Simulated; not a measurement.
## 1T-SrBr2 under Bi2Se3 quintuple layer, AA': gap against applied field, fitted and tested on a withheld row

System: 1T-SrBr2 under Bi2Se3 quintuple layer, AA', 2 Br, 1 Sr, 3 Se and 2 Bi in the cell. Cell as run: a = 4.227, b = 4.227, c = 31.260 Å, angles 90.0, 90.0, 120.0°, 8 atoms. From the study “Stack of 1T-SrBr2 under Bi2Se3 quintuple layer, upper layer turned by 180° in a perpendicular field”.

Method: plane-wave DFT, PBE-D3(BJ), built-in PAW; response to a field along the normal, atoms held. The program's warnings: xc potential rough in thin density. Semilocal functionals give gaps that are too small, and excitons are not included. The field series itself is without spin-orbit coupling.

The smaller of the gaps on the path and on the k-mesh, counted as 0 under 0.03 eV.

Computed values, one withheld:

| applied field (V/Å) | gap (eV) |
| --- | --- |
| -0.2 | 0.7151 |
| -0.1 | 0.7156 |
| 0 | 0.7155 |
| 0.1 | ? |
| 0.2 | 0.7137 |
| 0.35 | 0.7109 |

**Question.** Choose a law, fit it, and give the withheld gap (applied field = 0.1 V/Å).

**Law.** A field shifts band edges to first order where they sit on different layers and to second order through mixing, so the gap is fitted as a parabola in the field. In symbols, E_g = c0 + c1 F + c2 F², with gap in eV.

**Fit.** Least squares on 5 rows gives c0 = 0.715509, c1 = -0.0035127 and c2 = -0.027599.

| applied field (V/Å) | computed | fit | computed − fit |
| --- | --- | --- | --- |
| -0.2 | 0.7151 | 0.71511 | -0.00001 |
| -0.1 | 0.7156 | 0.71558 | 0.00002 |
| 0 | 0.7155 | 0.71551 | -0.00001 |
| 0.2 | 0.7137 | 0.71370 | 0.00000 |
| 0.35 | 0.7109 | 0.71090 | 0.00000 |

The linear term is -0.00351 eV per V/Å and the quadratic one -0.0276 eV per (V/Å)².

**Prediction.** At applied field = 0.1 V/Å the law predicts 0.71488 eV. The computed value is 0.7149 eV, within one unit of its last digit of the prediction. The row lies between fitted rows, so this is an interpolation. The miss is of the size of the rounding of the printed values.

Wall times in the study that this comes from, which may hold more runs than are used here (PBE-D3(BJ), SrBi2Se3Br2, 8 atoms, k-mesh 12×12×1, cutoff 420 eV), all on 4 threads of Intel Xeon Platinum 8488C (Sapphire Rapids), shared host:

| run | runs | wall time |
| --- | --- | --- |
| SCF, bands and DOS | 2 | 42 to 45 s each |
| SCF and bands | 4 | 33 to 35 s each |

[Hosts, paths, dates, database ids (printed as entryN), source tags and the programs' standing remarks are cut or masked in the printed files.]

[Maps of the electrostatic potential energy from the program leave out the sawtooth potential of an applied field or a dipole correction, so their vacuum need not be flat; planar profiles and work functions include it.]
